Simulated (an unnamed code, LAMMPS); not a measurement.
# How settings change the result for Mg2+ TFSI- in gamma-butyrolactone at 330 K (110 atoms), part 2 of 3

Aim: see how far forces, energy, pressure and gap of Mg2+ TFSI- in gamma-butyrolactone at 330 K (110 atoms) move when the settings change, and what each change costs. A setting counts as converged where the r.m.s. difference of forces stays under 1 % of the r.m.s. force.

unnamed code; Kohn-Sham DFT, PBE+D4, PAW (set soft_2), plane waves.

The cell: 4 N, 8 S, 24 O, 24 C, 24 F, 24 H and 2 Mg. The network of contacts between molecules at the start is that of the classical potential that made the cell. The density was typed from a rule of thumb and may lie off the real one at this temperature. Sampling is at Γ alone, for a cell whose shortest periodic width is 11 Å.

So far. Step 6 (Dispersion D3(BJ)): Forces differ from the reference by 9.7 meV/Å r.m.s., 0.87 % of their size; the pressure by +0.10 GPa. Step 7 (Support functions low): Forces differ from the reference by 5.3 meV/Å r.m.s., 0.47 % of their size, within a tolerance of 1 %; the energy by -5.9 meV/atom. It took 2.5 min and 12 cycles; the reference's time can't be set against it, since the two runs asked for unlike analyses.

### Step 8. Cutoff 500 eV

The basis is enlarged, to see how much basis error the reference still holds. It goes from 420 to 500 eV.

This step: Kohn-Sham DFT, PBE+D4, PAW (set soft_2), plane waves (unnamed code).

File input.yaml:

```yaml
crystal:
  lattice:
    - [11.4098, 0.0, 0.0]
    - [0.0, 11.4098, 0.0]
    - [0.0, 0.0, 11.4098]
  atoms:
    [... the 110 atom lines of step 3 ...]
kpoints:
  mp_grid: { grid: [1, 1, 1] }
hamiltonian:
  xc: pbe
  dispersion: d4
scf:
  occupations: { method: fixed }
output:
  forces: true
  stress: true
  populations: true
  dos:
    method: { smearing: { sigma: 0.08 } }
    de: 0.1
    projected: { site_lists: { C: [C], F: [F], H: [H], Mg: [Mg], "N": ["N"] } }
  eigenvalues: true
basis:
  ecutwfc: "500 eV"
```

Command:

```bash
> dft run input.yaml --threads 4 --pin off --max-ram 8192MiB --backend cpu --events-out ev --progress --plain --runs-dir out
```

Elapsed: 24 s, on 4 threads of Arm Neoverse V2, shared host; peak memory 2.4 GiB.

Forces differ from the reference by 3.3 meV/Å r.m.s., 0.30 % of their size, well within a tolerance of 1 %; the energy by -3.7 meV/atom.

### Step 9. Functional revPBE+D4

This functional strengthens the gradient correction of exchange, which tends to weaken binding against PBE. Besides, the parameters of the dispersion term change with the functional.

This step: Kohn-Sham DFT, revPBE+D4, PAW (set soft_2), plane waves (unnamed code).

input.yaml, the sections that differ from step 8:

```yaml
hamiltonian:
  xc: revpbe
  dispersion: d4
output:
  forces: true
  stress: true
  populations: true
  dos:
    method: { smearing: { sigma: 0.1 } }
    de: 0.1
    projected: { site_lists: { C: [C], F: [F], H: [H], Mg: [Mg], "N": ["N"] } }
  eigenvalues: true
# crystal, kpoints, scf: as in step 8
# basis: removed
```

Wall time 19 s (4 threads); peak memory 1.9 GiB; 73 s of CPU time.

Forces differ from the reference by 77 meV/Å r.m.s., 6.9 % of their size; the pressure by +0.58 GPa.

### Step 10. Cutoff 250 eV

The basis is cut, and this run measures the price in accuracy. It goes from 420 to 250 eV.

This step: Kohn-Sham DFT, PBE+D4, PAW (set soft_2), plane waves (unnamed code).

input.yaml, the sections that differ from step 9:

```yaml
hamiltonian:
  xc: pbe
  dispersion: d4
output:
  forces: true
  stress: true
  populations: true
  dos:
    method: { smearing: { sigma: 0.08 } }
    de: 0.1
    projected: { site_lists: { C: [C], F: [F], H: [H], Mg: [Mg], "N": ["N"] } }
  eigenvalues: true
basis:
  ecutwfc: "250 eV"
# crystal, kpoints, scf: as in step 9
```

It took 11 s on 4 threads; peak memory 1.1 GiB; 40 s of CPU time.

The program notes that the cutoff lies under the one recommended for these potentials.

Forces differ from the reference by 357 meV/Å r.m.s., 32 % of their size, far over a tolerance of 1 %; the energy by +1256 meV/atom, the pressure by +2.4 GPa and the gap by +0.051 eV. The setting is coarser than the default on purpose.

### Step 11. Charge -1 (smearing 0.025 eV, spin polarised)

One electron is added with the atoms held, which probes the frontier levels; spin is allowed. Besides, the occupations change to fermi-dirac smearing of 0.025 eV.

input.yaml, the sections that differ from step 10:

```yaml
total_charge: -1
scf:
  occupations: { method: fermi_dirac, width: 0.025 }
  lower_state_search: "off"
output:
  forces: true
  stress: true
  populations: true
  dos:
    method: { smearing: { sigma: 0.08 } }
    de: 0.1
    projected: { site_lists: { C: [C], F: [F], H: [H], Mg: [Mg], "N": ["N"] } }
  eigenvalues: true
  write_density: true
  write_potential: true
  volumetric_format: npy
magnetization:
  spin_polarized: true
# crystal, kpoints, hamiltonian: as in step 10
# basis: removed
```

The job ended after 76 s (4 threads; peak memory 3.1 GiB; 5 min of CPU time).

Keys that differ from the reference: magnetization.spin_polarized = true, scf.lower_state_search = "off", scf.occupations.method = "fermi_dirac", scf.occupations.width = 0.025 and total_charge = -1.

Forces differ from the reference by 203 meV/Å r.m.s., 18 % of their size. It took 3.8 times the reference's time (shared host, so rough). The charged cell sits on a uniform background, and 3 levels, counted over both spins, are partly filled, with a moment of 0.98 μB; smearing, self-interaction or a start without moments can each leave the charge so.

The run gave:

```yaml
free_energy: -51992.6201 eV
free_energy_per_atom: -472.6602 eV/atom
scf_cycles: 39
pressure: 2.366 GPa
r_m_s_force_component: 1.074 eV/Å
longest_force: 4.581 eV/Å
fermi_energy: 4.656 eV
levels_partly_filled_by_over_2_per_cent: 3
total_moment: 0.9803 μB
absolute_moment: 1.077 μB
spilling_of_the_projection: 0.01464
```

Length of the force by element and coordination:

| element | coordination | atoms | mean length of the force (eV/Å) | spread | least | most |
| --- | --- | --- | --- | --- | --- | --- |
| C | all | 24 | 2.55 | 0.963 | 1.32 | 4.58 |
| C | 3 | 4 | 1.70 | 0.218 | 1.32 | 1.88 |
| C | 4 | 20 | 2.73 | 0.962 | 1.44 | 4.58 |
| F | all | 24 | 1.30 | 0.591 | 0.315 | 2.53 |
| H | all | 24 | 0.901 | 0.436 | 0.231 | 1.73 |
| Mg | all | 2 | 0.749 | 0.0367 | 0.712 | 0.785 |
| N | all | 4 | 1.03 | 0.328 | 0.742 | 1.57 |
| O | all | 24 | 1.32 | 0.572 | 0.401 | 2.46 |
| O | 1 | 8 | 1.09 | 0.589 | 0.401 | 2.09 |
| O | 2 | 16 | 1.44 | 0.527 | 0.417 | 2.46 |
| S | all | 8 | 2.93 | 0.769 | 1.81 | 4.20 |

Löwdin charges by element and coordination (they lack the spilled electrons, 0.069 e an atom on average):

| element | coordination | atoms | mean charge (e) | spread | least | most |
| --- | --- | --- | --- | --- | --- | --- |
| C | all | 24 | 0.195 | 0.428 | -0.331 | 0.670 |
| C | 3 | 4 | 0.544 | 0.0218 | 0.519 | 0.572 |
| C | 4 | 20 | 0.126 | 0.437 | -0.331 | 0.670 |
| F | all | 24 | -0.215 | 0.02 | -0.254 | -0.178 |
| H | all | 24 | 0.205 | 0.0132 | 0.179 | 0.233 |
| Mg | all | 2 | 1.62 | 0.0011 | 1.61 | 1.62 |
| N | all | 4 | -0.852 | 0.0189 | -0.881 | -0.833 |
| O | all | 24 | -0.633 | 0.198 | -0.827 | -0.223 |
| O | 1 | 8 | -0.720 | 0.014 | -0.748 | -0.697 |
| O | 2 | 16 | -0.590 | 0.230 | -0.827 | -0.223 |
| S | all | 8 | 2.19 | 0.0259 | 2.16 | 2.24 |

Magnetic moments by element and coordination:

| element | coordination | atoms | mean moment (μB) | spread | least | most |
| --- | --- | --- | --- | --- | --- | --- |
| C | all | 24 | 0.0069 | 0.0153 | -0.0027 | 0.0568 |
| C | 3 | 4 | 0.0378 | 0.0152 | 0.0162 | 0.0568 |
| C | 4 | 20 | 7.0e-4 | 0.0026 | -0.0027 | 0.0098 |
| F | all | 24 | 7.0e-4 | 0.0011 | -3.0e-4 | 0.0045 |
| H | all | 24 | 0.001 | 0.0016 | -2.0e-4 | 0.0051 |
| Mg | all | 2 | 0.0015 | 0.001 | 5.0e-4 | 0.0025 |
| N | all | 4 | 8.0e-4 | 9.0e-4 | 0 | 0.0023 |
| O | all | 24 | 0.0049 | 0.006 | -1.0e-4 | 0.0191 |
| O | 1 | 8 | 2.0e-4 | 0 | 2.0e-4 | 3.0e-4 |
| O | 2 | 16 | 0.0072 | 0.0062 | -1.0e-4 | 0.0191 |
| S | all | 8 | 0.0038 | 0.0044 | 1.0e-4 | 0.0117 |

Density of states as counts of states in windows of 1 eV (from the Fermi level), total and the larger projections:

| from (eV) | to (eV) | total up | total down | F p | C p | H s |
| --- | --- | --- | --- | --- | --- | --- |
| -10 | -9 | 28.8 | 28.7 | 37.5 | 4.1 | 1.6 |
| -9 | -8 | 28.4 | 28.4 | 31.8 | 8.8 | 2.8 |
| -8 | -7 | 21.7 | 21.9 | 10.8 | 7.6 | 2.3 |
| -7 | -6 | 23.4 | 23.3 | 3.2 | 6.8 | 2.6 |
| -6 | -5 | 13.3 | 13.4 | 0.7 | 2.5 | 1.7 |
| -5 | -4 | 2.9 | 3.0 | 0.0 | 0.7 | 0.1 |
| -4 | -1 | 0.0 | 0.0 | 0.0 | 0.0 | 0.0 |
| -1 | 0 | 1.0 | 0.0 | 0.0 | 0.4 | 0.1 |
| 0 | 1 | 11.1 | 11.8 | 1.4 | 6.6 | 1.5 |
| 1 | 2 | 14.1 | 14.4 | 2.2 | 5.6 | 2.3 |
| 2 | 3 | 14.8 | 14.7 | 1.7 | 4.9 | 2.4 |
| 3 | 4 | 15.5 | 15.5 | 1.7 | 6.3 | 2.8 |
| 4 | 5 | 18.2 | 18.0 | 1.6 | 7.3 | 3.5 |

The curve was stored every 0.100 eV, coarse against its broadening of 0.08 eV, so these counts are rough.

Between -26 and -10 eV lie 197 more states.

The stored curve holds about 435 of the 521 electrons; the rest, give or take the few that broadening carries across the Fermi level, lie in deeper levels below its range.

Not all projections were asked for or kept, so they needn't add up to the total.

The levels nearest the highest filled one (over half full), pooled over k-points and spins:

| level less the highest filled one (eV) | occupation |
| --- | --- |
| -4.90 | 1 |
| -4.90 | 1 |
| -4.88 | 1 |
| -4.65 | 1 |
| -4.65 | 1 |
| 0 | 0.52 |
| 0.0237 | 0.296 |
| 0.0441 | 0.157 |
| 0.105 | 0.016 |
| 0.117 | 0.01 |
| 0.177 | 0.001 |
| 0.245 | 0 |

Spin density in the bc plane at fractional x = 0.275, with atoms of S and F and O and C and H within 0.2 Å of it.

Ten even steps from '_' (-0.01 e/Å³) to '@' (0.13 e/Å³), each cell a mean:
```
______________......__..________________________________________
____________________::++::__..::________________________________
__________________..==@@==____..________________________________
__________________......________________________________________
________________________________________________________________
________________________________________________________________
________________________________________________________________
________________________________________________________________
________________________________________________________________
________________________________________________________________
________________________________________________________________
________________________________________________________________
________________________________________________________________
________________________________________________________________
________________________________________________________________
________________________________________________________________
______________________________________________________....______
____________________..::==::____________________....____________
__________________....--**==..____________________..____________
____________________....::..____________________________________
________________________________________________________________
________________________________________________________________
________________________________________________________________
______________....______________________________________________
```
Columns run along b (11.4 Å), rows up along c (11.4 Å). Atoms in or near the plane, at fractional coordinates: S at (0.82, 0.32), S at (0.80, 0.09), F at (0.82, 0.74), O at (0.46, 0.93), C at (0.36, 0.89), C at (0.32, 0.76), H at (0.14, 0.71), H at (0.11, 0.91).

Valence density in the bc plane at fractional x = 0.275, with atoms of S and F and O and C and H within 0.2 Å of it. It is the smooth field of the valence electrons, not physical close to the nuclei.

Values in units of 1e0 e/Å³, 13 rows by 16 columns, each cell a mean:
```
0.0 0.5 0.6 0.6 1.4 0.9 1.6 4.6 1.2 0.1 0.0 0.0 0.1 0.1 0.1 0.0
0.0 0.6 0.9 0.4 0.4 1.5 1.7 2.6 0.7 0.0 0.0 0.0 0.0 0.1 0.1 0.0
0.0 0.1 0.3 0.5 0.9 1.6 0.6 0.1 0.0 0.0 0.0 0.1 0.9 1.7 0.1 0.0
0.0 0.2 0.9 0.6 0.8 1.3 0.7 0.1 0.0 0.2 0.8 0.7 3.1 5.9 0.4 0.0
0.0 0.1 0.2 0.1 0.1 0.1 0.1 0.0 0.0 0.6 2.6 1.2 0.7 0.3 0.1 0.0
0.0 0.0 0.0 0.0 0.0 0.0 0.0 0.0 0.0 0.1 0.2 0.3 1.0 0.3 0.1 0.0
0.5 0.2 0.0 0.2 0.2 0.1 0.1 0.2 0.0 0.0 0.0 0.1 0.2 0.1 0.1 0.1
2.7 1.0 0.1 0.3 0.8 0.5 0.2 0.2 0.0 0.0 0.7 1.9 0.6 0.3 0.3 0.4
0.3 0.1 0.0 0.2 1.2 1.0 0.5 0.7 0.2 0.1 1.0 2.9 1.4 0.7 0.5 0.1
0.0 0.0 0.0 0.1 0.3 0.6 1.4 1.4 0.3 0.0 0.1 0.2 0.6 0.9 0.4 0.0
0.0 0.0 0.0 0.0 0.0 0.1 0.5 0.3 0.1 0.1 0.3 0.3 0.5 0.8 0.3 0.0
0.0 0.0 0.0 0.0 0.0 0.0 0.1 0.1 0.0 0.3 2.7 2.4 0.9 0.9 0.4 0.1
0.0 0.0 0.0 0.2 0.4 0.1 0.1 0.2 0.1 0.1 0.7 0.8 0.6 0.7 0.4 0.1
```
Columns run along b (11.4 Å), rows up along c (11.4 Å). Atoms in or near the plane, at fractional coordinates: S at (0.82, 0.32), S at (0.80, 0.09), F at (0.82, 0.74), O at (0.46, 0.93), C at (0.36, 0.89), C at (0.32, 0.76), H at (0.14, 0.71), H at (0.11, 0.91).

### Step 12. Other settings

Changed here: basis.ecutrho_ratio = 8, scf.occupations.method = "gaussian" and scf.occupations.width = 0.01.

input.yaml, the sections that differ from step 11:

```yaml
scf:
  occupations: { method: gaussian, width: 0.01 }
output:
  forces: true
  stress: true
  populations: intrinsic
  dos:
    method: { smearing: { sigma: 0.1 } }
    de: 0.1
    projected: { site_lists: { C: [C], F: [F], H: [H], Mg: [Mg], "N": ["N"] } }
  eigenvalues: true
basis:
  ecutrho_ratio: 8
# crystal, kpoints, hamiltonian: as in step 11
# total_charge: removed
# magnetization: removed
```

Elapsed: 21 s, on 4 threads; peak memory 2.7 GiB.

Forces differ from the reference by 0.005 meV/Å r.m.s., 5.0e-4 % of their size, well within a tolerance of 1 %.

### Step 13. The ladder side by side

Differences are against the plane-wave reference (Kohn-Sham DFT, PBE+D4, PAW (set soft_2), plane waves), whose r.m.s. force component is 1.12 eV/Å. Energies are set beside the reference only for runs with its functional, potentials and electron count. The program adds a Pulay correction for the finite basis to its stress, so pressure follows the cutoff otherwise than in a code without one. Times are for 4 threads of Arm Neoverse V2, shared host. The reference's time includes grids, which some other runs skip.

| run | Δ force, r.m.s. (meV/Å) | share of r.m.s. force (%) | Δ energy (meV/atom) | Δ pressure (GPa) | Δ gap (eV) | cycles | time | host memory (GiB) |
| --- | --- | --- | --- | --- | --- | --- | --- | --- |
| reference | - | - | - | - | - | 11 | 20 s | 1.9 |
| functional HSE06+D4 | 477 | 42.6 | - | -4.09 | 1.91 | 19 | 4.5 min | 4.6 |
| spin polarised § | 0.021 | 0.0019 | 0 | 0 | 0 | 12 | 22 s | 2.2 |
| dispersion D3(BJ) | 9.71 | 0.867 | - | 0.105 | 0 | 11 | 18 s | 1.9 |
| support functions low | 5.27 | 0.471 | -5.90 | -0.0165 | -0.0022 | 12 | 2.5 min | 3.9 |
| cutoff 500 eV | 3.34 | 0.298 | -3.68 | 0.0011 | -6.0e-4 | 11 | 24 s | 2.4 |
| functional revPBE+D4 | 76.9 | 6.86 | - | 0.576 | 0.0048 | 11 | 19 s | 1.9 |
| cutoff 250 eV | 357 | 31.9 | 1256 | 2.36 | 0.0509 | 10 | 11 s | 1.1 |
| charge -1 (smearing 0.025 eV, spin polarised) | 203 | 18.1 | - | - | - | 39 | 76 s | 3.1 |
| basis.ecutrho_ratio = 8, scf.occupations.method = "gaussian" and scf.occupations.width = 0.01 | 0.005 | 5.0e-4 | -0.0042 | 0 | 0 | 11 | 21 s | 2.7 |

§ No starting moments were typed, so this run doesn't test for magnetism.

[end of part 2 of 3]

[Logs are printed without paths, hosts, clocks, repeated set-up lines and the standing remarks that a program may print on its own settings, such as how far it seeks lower states.]

[Hosts, paths, dates, database ids (printed as entryN), source tags and the programs' standing remarks are cut or masked in the printed files.]
